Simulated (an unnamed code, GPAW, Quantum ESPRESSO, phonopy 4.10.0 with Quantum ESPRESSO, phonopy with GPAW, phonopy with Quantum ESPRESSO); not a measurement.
## RbZnBr3 (Pm-3m): converging finite-displacement phonons: from forces to phonons, Quantum ESPRESSO PBE (own cell)

phonopy 4.10.0 with Quantum ESPRESSO 7.5; DFT PBE, scalar-relativistic, plane waves, JTH PAW pseudopotentials.

The structure was built from a prototype and need not be the compound's stable phase.

The structure is cubic, space group Pm-3m (No. 221). Conventional cell: a = 5.323 Å, b = 5.323 Å, c = 5.323 Å, α = 90.00°, β = 90.00°, γ = 90.00°. Rb has 12 Br at 3.76 Å nearest. Nearest to Zn lie 6 Br at 2.66 Å. Nearest to Br lie 2 Zn at 2.66 Å and 4 Rb at 3.76 Å. Farther neighbours and most contacts between anions are not listed.

Numbers from this step:

* highest optical zone-centre mode (no LO-TO term): 115.5 cm⁻¹
* lowest optical zone-centre mode: -26.34 cm⁻¹

No LO-TO term; unit eigenvectors of the mass-weighted matrix. The modes at Γ (shares of kinetic energy by element, %) (negative means imaginary):

| mode | frequency (cm⁻¹) | Rb % | Zn % | Br % |
| --- | --- | --- | --- | --- |
| 1 | -26.3 | 0 | 75 | 25 |
| 2 | -26.3 | 0 | 75 | 25 |
| 3 | -26.3 | 0 | 75 | 25 |
| 4 | 0.0 | 22 | 17 | 61 |
| 5 | 0.0 | 22 | 17 | 61 |
| 6 | 0.0 | 22 | 17 | 61 |
| 7 | 50.4 | 0 | 0 | 100 |
| 8 | 50.4 | 0 | 0 | 100 |
| 9 | 50.4 | 0 | 0 | 100 |
| 10 | 50.5 | 78 | 4 | 18 |
| 11 | 50.5 | 78 | 4 | 18 |
| 12 | 50.5 | 78 | 4 | 18 |
| 13 | 115.5 | 0 | 4 | 96 |
| 14 | 115.5 | 0 | 4 | 96 |
| 15 | 115.5 | 0 | 4 | 96 |

Displacements in mode 3 (-26.3 cm⁻¹), the largest set to 1:
```
Rb1  0.00  0.00  0.00
Zn2  0.00  0.27  1.00
Br3  0.00 -0.10 -0.10
Br4  0.00 -0.03 -0.36
Br5  0.00 -0.10 -0.36
```

Displacements in mode 15 (115.5 cm⁻¹), the largest set to 1:
```
Rb1  0.00  0.06 -0.03
Zn2  0.00 -0.25  0.10
Br3  0.00 -0.43 -0.40
Br4  0.00  1.00  0.17
Br5  0.00 -0.43  0.17
```

The lowest optical mode at Γ is imaginary, 26i cm⁻¹.

**Question.** Which input gives these results?

The system, level and task follow from the heading and the kind of results. Meshes, cutoffs and thresholds can't be read from the results; these are the ones that the run used.

Input file phonons.py:

```python
import numpy as np
import phonopy

ph = phonopy.load('phonopy_disp.yaml', produce_fc=False, is_nac=False)
f = np.load('forces.npy')
ph.forces = f - f.mean(axis=1, keepdims=True)
ph.produce_force_constants()
ph.symmetrize_force_constants()
ph.run_qpoints([[0, 0, 0]])
print('THz', np.round(ph.qpoints.frequencies[0], 3))
ph.set_irreps([0, 0, 0], degeneracy_tolerance=0.05)
ph.show_irreps()
```

Command:

```sh
> python phonons.py
```

Run time: 2.2 min on 4 threads of Arm Neoverse V2, shared host (Quantum ESPRESSO, forces on displaced supercells, PBE, RbZnBr3, 5 atoms, k-mesh 6×6×6, supercell 1×1×1).

[Host names and launcher messages were left out of these logs when they were recorded.]

[Logs are printed without paths, hosts, clocks, repeated set-up lines and the standing remarks that a program may print on its own settings, such as how far it seeks lower states.]

[Hosts, paths, dates, database ids (printed as entryN), source tags and the programs' standing remarks are cut or masked in the printed files.]
